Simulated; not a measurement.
## Fe chain started as a dimerised line: period, moment and channels by functional

Aim: how far do the period, the moment and the conductance of the Fe chain started as a dimerised line depend on the functional, the datasets and spin-orbit coupling, and at what cost?

Main program and level: unnamed code; DFT PBE, plane waves, PAW; relaxation of a chain's period, in the first sound run; inputs show where later runs differ.

**1. The starting structure**

The cell holds 2 atoms: 2 Fe. Cell: a = 7.500 Å, b = 7.500 Å, c = 5.016 Å, α = 90.0°, β = 90.0°, γ = 90.0°. Vacuum lies along a and b. The structure's axis is c.

**2. Relaxing the period, level PBE, cutoff 420 eV**

Band widths follow the bond lengths, so the chain is relaxed first. The atoms and the third cell vector are free; the box across stays fixed as vacuum. Moments are seeded so that a magnetic state can form if it lies lower. A Fermi-Dirac smearing is set since the result may be a metal. The pressure printed is a third of the stress's trace over the whole box, vacuum included; only the stress along the axis is relaxed.

input.yaml

```yaml
crystal:
  lattice:
    - [7.5, 0.0, 0.0]
    - [0.0, 7.5, 0.0]
    - [0.0, 0.0, 5.016]
  atoms:
    - { symbol: Fe, position: [0.5, 0.5, 0.0], spin: 3.0 }
    - { symbol: Fe, position: [0.5, 0.5, 0.45], spin: 3.0 }
magnetization:
  spin_polarized: true
kpoints:
  mp_grid: { grid: [1, 1, 16] }
scf:
  occupations: { method: fermi_dirac, width: 0.05 }
hamiltonian:
  xc: pbe
relax:
  cell: { fix: [a, b, alpha, beta, gamma] }
  max_steps: 60
```

On the command line:

```
dft run input.yaml --threads 4 --pin off --max-ram 8192MiB --backend cpu --events-out ev --progress --plain --runs-dir out
```

Numbers of over 12 decimals in the logs are rounded to 6 here.

Log:

```text
Engine: dft, aarch64-unknown-linux-gnu
Pseudopotentials: kind: paw
Pseudopotential: Fe, paw, valence charge 16, recommended cutoff 420 eV (normal), Fe.paw
Functional definition: PBE
  parameter kappa = 0.804
  parameter beta = 0.066725
  exchange = pbe_x(kappa = kappa, mu = beta*pi^2/3)
  correlation = pbe_c(beta = beta)
Crystal: 2 atoms, lattice volume = 282.150 Å³
Basis set: ecut = 420 eV, 5545 PW (Γ), exchange–correlation on 108×108×72 points (8 copies of the dense FFT grid, shifted against one another)
Bands: 23, of which v1, the nominal top of the filled ones, is band 16 counted from 1 (15 counted from 0)
Symmetry: 16 space group operations
Space group: P4/mmm (ITA 123), of the structure as read, at distance tolerance 6.6e-5 Å
Magnetic group: BNS 123.339 (UNI 999), of the structure as read, at distance tolerance 6.6e-5 Å
k-points: 9 of 16
Non-local potential: Fe, projectors of the file, l = 0: 3, l = 1: 2, l = 2: 3, l = 3: 1
PAW form: soft (Blöchl's): semilocal exchange-correlation on the pseudo side does not see the compensation charge
PAW one-centre angular grid: Fe, 590 points (default); XC on 64 Gauss nodes
Initial density: superposition of atomic densities (neutral atoms: chi_scale 0, normalization atom)
Starting moments: Σ|m| = 6 μB on 2 of 2 sites
Initial wavefunctions: pseudopotential atomic-orbital guess
Functional: x = pbe(κ = 0.804, μ = 0.219515), c = pbe(β = 0.066725)
SCF iter   1: F=—  HF=-8952.733323 eV  |F-HF|=—  |Δ(HF+E_count)|=         —  Δρ=3.05e-2 (↑3.05e-2 ↓1.91e-2)  dr2=3.44e0  dr2_m=1.02e0  M=6.873 μB ∫|m|=6.895 μB  β_m=0.30  ethr=3.10e-3  ⟨swp⟩=7.1  Hψ=1982  notcnv=0
Mixer restart at iter 1: flushing history
preconditioner: auto → LDOS  [metal: Δε(μ)=0.003 eV  Ē_g=3.644 eV  σ=0.050 eV  W_gap=0.02  n_scr=38 (ndim 8)  ℏωp=8.8 eV  f_vac=0.670  D(μ)=9.42/eV (n_scr^D=66)]
spin=Collinear: LDOS preconditioning applied to the charge; magnetization (m = ρ↑ − ρ↓) channel mixes plain (no charge-response kernel on spin).
SCF iter   2: F=—  HF=-8953.396695 eV  |F-HF|=—  |Δ(HF+E_count)|=   6.63e-1  Δρ=1.67e-2 (↑1.67e-2 ↓1.51e-2)  dr2=9.29e-1  dr2_m=5.12e-1  M=6.883 μB ∫|m|=6.929 μB  β_m=0.51  ethr=3.10e-3  ⟨swp⟩=3.0  Hψ=870  notcnv=0  defer=1
SCF iter   3: F=—  HF=-8954.300505 eV  |F-HF|=—  |Δ(HF+E_count)|=   9.04e-1  Δρ=4.63e-3 (↑2.98e-3 ↓4.63e-3)  dr2=1.56e-2  dr2_m=3.36e-2  M=6.874 μB ∫|m|=6.984 μB  β_m=0.61  ethr=2.90e-3  ⟨swp⟩=3.0  Hψ=789  notcnv=0  defer=1
SCF iter   4: F=—  HF=-8954.396046 eV  |F-HF|=—  |Δ(HF+E_count)|=         —  Δρ=2.62e-3 (↑1.19e-3 ↓2.62e-3)  dr2=1.35e-2  dr2_m=4.64e-3  M=6.869 μB ∫|m|=7.009 μB  β_m=0.61  ethr=4.88e-5  ⟨swp⟩=3.7  Hψ=955  notcnv=0  defer=2
Mixer restart at iter 4: flushing history
SCF iter   5: F=—  HF=-8954.405574 eV  |F-HF|=—  |Δ(HF+E_count)|=   9.53e-3  Δρ=1.97e-3 (↑4.78e-4 ↓1.97e-3)  dr2=2.24e-3  dr2_m=3.05e-3  M=6.864 μB ∫|m|=7.002 μB  β_m=0.81  ethr=4.22e-5  ⟨swp⟩=2.0  Hψ=682  notcnv=0  defer=2
SCF iter   6: F=—  HF=-8954.412355 eV  |F-HF|=—  |Δ(HF+E_count)|=   6.78e-3  Δρ=9.48e-4 (↑6.07e-4 ↓9.48e-4)  dr2=1.09e-3  dr2_m=9.89e-4  M=6.863 μB ∫|m|=7.006 μB  β_m=0.90  ethr=6.99e-6  ⟨swp⟩=2.4  Hψ=813  notcnv=0  defer=2
SCF iter   7: F=—  HF=-8954.414296 eV  |F-HF|=—  |Δ(HF+E_count)|=   1.94e-3  Δρ=6.60e-4 (↑2.40e-4 ↓6.60e-4)  dr2=1.15e-3  dr2_m=2.31e-4  M=6.859 μB ∫|m|=7.000 μB  β_m=0.95  ethr=3.42e-6  ⟨swp⟩=2.0  Hψ=836  notcnv=0  defer=2
SCF iter   8: F=—  HF=-8954.414405 eV  |F-HF|=—  |Δ(HF+E_count)|=   1.09e-4  Δρ=2.66e-4 (↑1.59e-4 ↓2.66e-4)  dr2=1.67e-4  dr2_m=7.51e-5  M=6.862 μB ∫|m|=7.003 μB  β_m=0.79  ethr=3.42e-6  ⟨swp⟩=2.5  Hψ=772  notcnv=0  defer=2
SCF iter   9: F=—  HF=-8954.414449 eV  |F-HF|=—  |Δ(HF+E_count)|=   4.37e-5  Δρ=2.09e-4 (↑7.11e-5 ↓2.09e-4)  dr2=2.25e-5  dr2_m=3.52e-5  M=6.862 μB ∫|m|=7.004 μB  β_m=0.79  ethr=5.23e-7  ⟨swp⟩=2.1  Hψ=661  notcnv=0  defer=2
SCF iter  10: F=—  HF=-8954.414519 eV  |F-HF|=—  |Δ(HF+E_count)|=   7.00e-5  Δρ=5.00e-5 (↑1.47e-5 ↓5.00e-5)  dr2=3.21e-6  dr2_m=1.52e-6  M=6.862 μB ∫|m|=7.003 μB  β_m=0.90  ethr=7.03e-8  ⟨swp⟩=2.0  Hψ=807  notcnv=0  defer=2
SCF iter  11: F=—  HF=-8954.414522 eV  |F-HF|=—  |Δ(HF+E_count)|=   3.62e-6  Δρ=1.76e-5 (↑1.12e-5 ↓1.76e-5)  dr2=7.05e-7  dr2_m=2.17e-7  M=6.862 μB ∫|m|=7.003 μB  β_m=0.87  ethr=1.00e-8  ⟨swp⟩=2.0  Hψ=725  notcnv=0  defer=2
SCF iter  12: F=—  HF=-8954.414523 eV  |F-HF|=—  |Δ(HF+E_count)|=   4.84e-7  Δρ=2.44e-6 (↑9.26e-7 ↓2.44e-6)  dr2=1.96e-8  dr2_m=3.76e-9  M=6.862 μB ∫|m|=7.003 μB  β_m=0.93  ethr=2.20e-9  ⟨swp⟩=2.4  Hψ=705  notcnv=0  defer=2
SCF iter  13: F=-8954.414523 eV  HF=-8954.414523 eV  |F-HF|=3.91e-9  |Δ(HF+E_count)|=   2.35e-8  Δρ=1.95e-6 (↑4.94e-7 ↓1.95e-6)  dr2=8.97e-9  dr2_m=1.95e-9  M=6.862 μB ∫|m|=7.003 μB  ethr=6.11e-11  ⟨swp⟩=1.5  Hψ=1324  notcnv=0
SCF 1 converged in 13 iterations: F = -8954.414523 eV  dr2 = 8.97e-9
  greatest PAW one-centre occupation: 1.004 electrons in one spin orbital (limit 2), on the Fe atom at site 1 (counted from 0), in its partial waves of l = 1
relax step   1: F+E_penalty+E_count = -8954.41452270 eV  Δ(F+E_penalty+E_count) = +0.000e0 eV  max|allowed force component| = 5.502e-1 eV/Å  Δτ_max = 0.0000 Å  P = -0.898 GPa  Ω = 282.150 Å³  fix = [a, b, alpha, beta, gamma]  reactions: a -0.184, b -0.184 GPa  (13 SCF iters, dr2 threshold 1.00e-7 eV, accepted)
Crystal: 2 atoms, lattice volume = 271.077 Å³
Basis set: ecut = 420 eV, 5281 PW (Γ), exchange–correlation on 108×108×72 points (8 copies of the dense FFT grid, shifted against one another)
Initial density: handed on by an earlier stage of this run
Starting moments: Σ|m| = 6 μB on 2 of 2 sites; this step starts from the density that it was given
Initial wavefunctions: those handed on with the density
iter 1 solved again at ethr=3.71e-5 eV; its pass at ethr=3.10e-3 eV (dr2=1.19e-2 eV) is discarded
SCF iter   1: F=—  HF=-8954.529828 eV  |F-HF|=—  |Δ(HF+E_count)|=         —  Δρ=2.82e-3 (↑1.37e-3 ↓2.82e-3)  dr2=1.29e-2  dr2_m=6.66e-3  M=6.824 μB ∫|m|=6.938 μB  β_m=0.30  ethr=3.71e-5  ⟨swp⟩=1.9  Hψ=2530  notcnv=0
preconditioner: auto → LDOS  [metal: Δε(μ)=0.039 eV  Ē_g=3.944 eV  σ=0.050 eV  W_gap=0.19  n_scr=38 (ndim 8)  ℏωp=9.0 eV  f_vac=0.698  D(μ)=5.18/eV (n_scr^D=30)]
spin=Collinear: LDOS preconditioning applied to the charge; magnetization (m = ρ↑ − ρ↓) channel mixes plain (no charge-response kernel on spin).
SCF iter   2: F=—  HF=-8954.529367 eV  |F-HF|=—  |Δ(HF+E_count)|=   4.61e-4  Δρ=1.86e-3 (↑8.43e-4 ↓1.86e-3)  dr2=3.77e-3  dr2_m=3.43e-3  M=6.804 μB ∫|m|=6.924 μB  β_m=0.54  ethr=3.71e-5  ⟨swp⟩=1.9  Hψ=506  notcnv=0
[...]
relax step   4: F+E_penalty+E_count = -8954.54167645 eV  Δ(F+E_penalty+E_count) = +3.309e-2 eV  max|allowed force component| = 1.733e-2 eV/Å  Δτ_max = 0.1295 Å  P = +0.205 GPa  Ω = 251.270 Å³  energy of the carried Pulay correction = +1.674e-3 eV  fix = [a, b, alpha, beta, gamma]  (10 SCF iters, dr2 threshold 2.00e-7 eV, rejected (line search))
[...]
relax step   5: F+E_penalty+E_count = -8954.58965864 eV  Δ(F+E_penalty+E_count) = -1.489e-2 eV  max|allowed force component| = 3.215e-1 eV/Å  Δτ_max = 0.0647 Å  P = -0.130 GPa  Ω = 257.833 Å³  energy of the carried Pulay correction = +1.302e-3 eV  fix = [a, b, alpha, beta, gamma]  reactions: a -0.190, b -0.190 GPa  (13 SCF iters, accepted)
[...]
relax step   6: F+E_penalty+E_count = -8954.60023857 eV  Δ(F+E_penalty+E_count) = -1.058e-2 eV  max|allowed force component| = 1.027e-1 eV/Å  Δτ_max = 0.0432 Å  P = -0.100 GPa  Ω = 260.257 Å³  energy of the carried Pulay correction = +1.167e-3 eV  fix = [a, b, alpha, beta, gamma]  reactions: a -0.190, b -0.190 GPa  (9 SCF iters, dr2 threshold 2.00e-7 eV, accepted)
[...]
relax step   7: F+E_penalty+E_count = -8954.60083386 eV  Δ(F+E_penalty+E_count) = -5.953e-4 eV  max|allowed force component| = 1.213e-2 eV/Å  Δτ_max = 0.0057 Å  P = -0.129 GPa  Ω = 260.234 Å³  energy of the carried Pulay correction = +1.169e-3 eV  fix = [a, b, alpha, beta, gamma]  reactions: a -0.190, b -0.190 GPa  (7 SCF iters, dr2 threshold 2.00e-7 eV, accepted)
[...]
relax step   8: F+E_penalty+E_count = -8954.60085752 eV  Δ(F+E_penalty+E_count) = -2.365e-5 eV  max|allowed force component| = 9.046e-3 eV/Å  Δτ_max = 0.0023 Å  P = -0.125 GPa  Ω = 259.980 Å³  energy of the carried Pulay correction = +1.183e-3 eV  fix = [a, b, alpha, beta, gamma]  reactions: a -0.190, b -0.190 GPa  (7 SCF iters, dr2 threshold 9.19e-9 eV, accepted)
Basis set: ecut = 420 eV, 5111 PW (Γ), exchange–correlation on 108×108×64 points (8 copies of the dense FFT grid, shifted against one another)
Initial wavefunctions: pseudopotential atomic-orbital guess (no wavefunctions were taken with the density)
iter 1 solved again at ethr=2.64e-7 eV; its pass at ethr=3.10e-3 eV (dr2=8.45e-5 eV) is discarded
SCF iter   1: F=—  HF=-8954.599597 eV  |F-HF|=—  |Δ(HF+E_count)|=         —  Δρ=4.59e-5 (↑4.04e-5 ↓4.59e-5)  dr2=8.16e-6  dr2_m=4.27e-7  M=6.625 μB ∫|m|=6.778 μB  β_m=0.65  ethr=2.64e-7  ⟨swp⟩=3.1  Hψ=3080  notcnv=0
preconditioner: auto → LDOS  [metal: Δε(μ)=0.034 eV  Ē_g=4.056 eV  σ=0.050 eV  W_gap=0.17  n_scr=8 (ndim 8)  ℏωp=9.2 eV  f_vac=0.703  D(μ)=3.87/eV (n_scr^D=18)]
spin=Collinear: LDOS preconditioning applied to the charge; magnetization (m = ρ↑ − ρ↓) channel mixes plain (no charge-response kernel on spin).
SCF iter   2: F=—  HF=-8954.599505 eV  |F-HF|=—  |Δ(HF+E_count)|=   9.21e-5  Δρ=5.42e-5 (↑5.42e-5 ↓2.83e-5)  dr2=1.30e-5  dr2_m=5.17e-7  M=6.625 μB ∫|m|=6.777 μB  β_m=0.56  ethr=2.55e-8  ⟨swp⟩=2.0  Hψ=781  notcnv=0
SCF iter   3: F=—  HF=-8954.599501 eV  |F-HF|=—  |Δ(HF+E_count)|=   3.70e-6  Δρ=1.38e-5 (↑1.38e-5 ↓8.75e-6)  dr2=9.13e-7  dr2_m=6.95e-8  M=6.625 μB ∫|m|=6.777 μB  β_m=0.63  ethr=2.55e-8  ⟨swp⟩=2.1  Hψ=562  notcnv=0
SCF iter   4: F=—  HF=-8954.599501 eV  |F-HF|=—  |Δ(HF+E_count)|=   4.26e-7  Δρ=4.92e-6 (↑4.92e-6 ↓2.82e-6)  dr2=1.28e-7  dr2_m=7.62e-9  M=6.625 μB ∫|m|=6.777 μB  β_m=0.78  ethr=2.85e-9  ⟨swp⟩=2.2  Hψ=690  notcnv=0
SCF iter   5: F=—  HF=-8954.599502 eV  |F-HF|=—  |Δ(HF+E_count)|=   7.30e-7  Δρ=2.11e-6 (↑2.11e-6 ↓1.58e-6)  dr2=6.85e-9  dr2_m=5.00e-9  M=6.625 μB ∫|m|=6.777 μB  β_m=0.89  ethr=4.00e-10  ⟨swp⟩=2.4  Hψ=650  notcnv=0
SCF iter   6: F=—  HF=-8954.599502 eV  |F-HF|=—  |Δ(HF+E_count)|=   3.49e-8  Δρ=6.49e-7 (↑5.18e-7 ↓6.49e-7)  dr2=7.83e-9  dr2_m=4.72e-11  M=6.625 μB ∫|m|=6.777 μB  β_m=0.73  ethr=2.14e-11  ⟨swp⟩=2.3  Hψ=687  notcnv=0
SCF iter   7: F=—  HF=-8954.599502 eV  |F-HF|=—  |Δ(HF+E_count)|=   1.88e-8  Δρ=3.82e-7 (↑3.82e-7 ↓2.05e-7)  dr2=3.96e-10  dr2_m=1.19e-10  M=6.625 μB ∫|m|=6.777 μB  β_m=0.66  ethr=2.14e-11  ⟨swp⟩=2.0  Hψ=563  notcnv=0
SCF iter   8: F=—  HF=-8954.599502 eV  |F-HF|=—  |Δ(HF+E_count)|=   9.75e-9  Δρ=8.74e-8 (↑8.74e-8 ↓5.41e-8)  dr2=3.03e-11  dr2_m=4.15e-12  M=6.625 μB ∫|m|=6.777 μB  β_m=0.60  ethr=1.24e-12  ⟨swp⟩=2.6  Hψ=574  notcnv=0
SCF iter   9: F=-8954.599502 eV  HF=-8954.599502 eV  |F-HF|=3.64e-12  |Δ(HF+E_count)|=  1.98e-10  Δρ=2.12e-8 (↑1.04e-8 ↓2.12e-8)  dr2=9.25e-13  dr2_m=3.55e-13  M=6.625 μB ∫|m|=6.777 μB  ethr=1.00e-12  ⟨swp⟩=4.1  Hψ=1699  notcnv=0
SCF 9 converged in 9 iterations: F = -8954.599502 eV  dr2 = 9.25e-13
relax step   9: F+E_penalty+E_count = -8954.59950221 eV  Δ(F+E_penalty+E_count) = +1.355e-3 eV  max|allowed force component| = 7.942e-3 eV/Å  Δτ_max = 0.0000 Å  P = -0.123 GPa  Ω = 259.980 Å³  fix = [a, b, alpha, beta, gamma]  reactions: a -0.188, b -0.188 GPa  stress off target by 7.26e-3 GPa on what of the cell is left free  SCF on the basis re-selected at this cell (its energy is not comparable with the rows above)  (9 SCF iters)
basis re-selected at this cell: Δ(F+E_penalty+E_count) = +1.355e-3 eV, ΔP = +0.002 GPa vs the last step (what re-selecting the basis moved, of the pressure what is left beyond the Pulay correction that the steps carried, after the strain that the cell walked since its last selection, with what the two solves' SCF thresholds leave and, on support functions, any second-order correction that the steps lacked; it is no measure of the basis error at this ecutwfc). The dense FFT grid was sized anew with the basis: this SCF ran on 54×54×32 points, the steps before it on 54×54×36, so part of this shift can come from that change (see relax.cell in the input reference). [rest of the remark cut]
SCF converged after 9 iterations
Magnetization: 6.6253 μB (19.3126 up, 12.6874 down)
Absolute magnetization: 6.7775 μB (∫|ρ↑−ρ↓|, with the PAW one-centre terms)
Spin contamination: 0.0517 ħ² per cell (⟨S²⟩ above its minimum at these occupations)
Per-site moments (μB) at R_I (Å): [(2.875475, 0.866556), (2.875475, 0.866556)]
Free energy (F): -8954.599502 eV
Harris-Foulkes:  -8954.599502 eV  (|F-HF|=3.64e-12)
Internal energy: -8954.568603 eV  (E = F + TS)
E sigma→0 (E₀):  -8954.584053 eV
Entropy (-TS):   -0.030899 eV (-15.450 meV/atom)
Fermi energy:    -2.003080 eV
--- Per-component energies (eV) ---
  E_band       = -1080.983458
  E_kinetic    = 691.975723
  E_local      = -11411.368159  (includes V_loc(G=0)·N_el)
  E_nonlocal   = 458.634356
  E_hartree    = 5046.629968
  E_xc         = -225.685727
  E_vxc        = -289.674992  (∫ρ·V_xc dr)
  E_paw        = -2747.675501  (= ΣΔE_a)
  E_vpaw       = -623.812095  (= ΣTr[D̂ρ^β])
  E_aug_tail   = 0.001701  (compensation charges beyond the density's cutoff)
  E_ewald      = -767.080963
  E_smearing   = -0.030899  (= −TS)
  E_closure    = 0.000000  (closes the sum)
  Σ components = -8954.599502   (vs F -8954.599502, Δ=0.00e0)
--- Forces (eV/Å), atoms counted from 1 ---
  atom   1  Fe     0.00000000     0.00000000     0.00794161
  atom   2  Fe     0.00000000     0.00000000    -0.00794161
  max |Σ_I F_I| component: 4.04e-28 eV/Å
--- Stress (GPa, compression-positive) ---
       -0.188407       0.000000       0.000000
        0.000000      -0.188407       0.000000
        0.000000       0.000000       0.007261
  P = ⅓ Tr σ = -0.1232 GPa (-1.232 kbar)
--- Relaxed structure (8 steps of the walk, 7 accepted, 1 SCFs on fresh bases) ---
  F+E_penalty+E_count = -8954.59950221 eV   max|allowed force component| = 7.942e-3 eV/Å   (the final SCF, on the basis selected at the relaxed cell)
  cell:  # Å, volume = 259.9801 Å³
    - [7.5, 0.0, 0.0]
    - [0.0, 7.5, 0.0]
    - [0.0, 0.0, 4.621869]
  atoms:
    - { symbol: Fe, position: [0.5, 0.5, -0.00226099] }
    - { symbol: Fe, position: [0.5, 0.5, 0.452261] }
```

Elapsed: 18 s, on 4 threads of Arm Neoverse V2, shared host; peak memory 0.59 GiB.

Relaxation path:

| step | energy less that of the first step (eV) | largest force component (eV/Å) | pressure (GPa) | volume (Å³) |
| --- | --- | --- | --- | --- |
| 1 | 0.0000 | 0.5502 | -0.90 | 282.15 |
| 2 | -0.1188 | 0.4416 | -0.66 | 271.08 |
| 3 | -0.1602 | 0.7357 | 0.22 | 257.41 |
| 4 | -0.1272 | 0.0173 | 0.20 | 251.27 |
| 5 | -0.1751 | 0.3215 | -0.13 | 257.83 |
| 6 | -0.1857 | 0.1027 | -0.10 | 260.26 |
| 7 | -0.1863 | 0.0121 | -0.13 | 260.23 |
| 8 | -0.1863 | 0.0090 | -0.13 | 259.98 |
| 9* | -0.1850 | 0.0079 | -0.12 | 259.98 |

Relaxation steps marked * repeat the geometry before them on a plane-wave basis chosen anew for their cell, so energy and pressure can jump there. Relaxation step 4 was tried and not accepted.

The run keeps the 16 symmetry operations that it works with, so distortions that break them were not tested.

| cell as run | before | after | change |
| --- | --- | --- | --- |
| c (Å) | 5.016 | 4.622 | -7.9 % |

The atoms that moved most (Å, along periodic axes as changes of fractional coordinates times the final cell, across vacuum about the mean position):

| atom | dx | dy | dz | length |
| --- | --- | --- | --- | --- |
| Fe1 | 0.000 | 0.000 | -0.010 | 0.010 |
| Fe2 | 0.000 | 0.000 | 0.010 | 0.010 |

The relaxed structure:

```xyz
2
Lattice="7.5000 0.0000 0.0000 0.0000 7.5000 0.0000 0.0000 0.0000 4.6219" Properties=species:S:1:pos:R:3
Fe    3.7500    3.7500   -0.0104
Fe    3.7500    3.7500    2.0903
```

This step gave:

| Item | Value |
| --- | --- |
| energy at zero smearing | -8954.5841 eV |
| total moment | 6.625 μB |
| absolute moment | 6.777 μB |
| cell length along the wire | 4.622 Å |

Site moment by atom:

| atom | site moment (μB) |
| --- | --- |
| Fe1 | 2.88 |
| Fe2 | 2.88 |

The cell's length comes to 4.622 Å with an absolute moment of 6.78 μB a cell.

(Part 1 of 4 ends here.)

[Logs are printed without paths, hosts, clocks, repeated set-up lines and the standing remarks that a program may print on its own settings, such as how far it seeks lower states.]

[Hosts, paths, dates, database ids (printed as entryN), source tags and the programs' standing remarks are cut or masked in the printed files.]
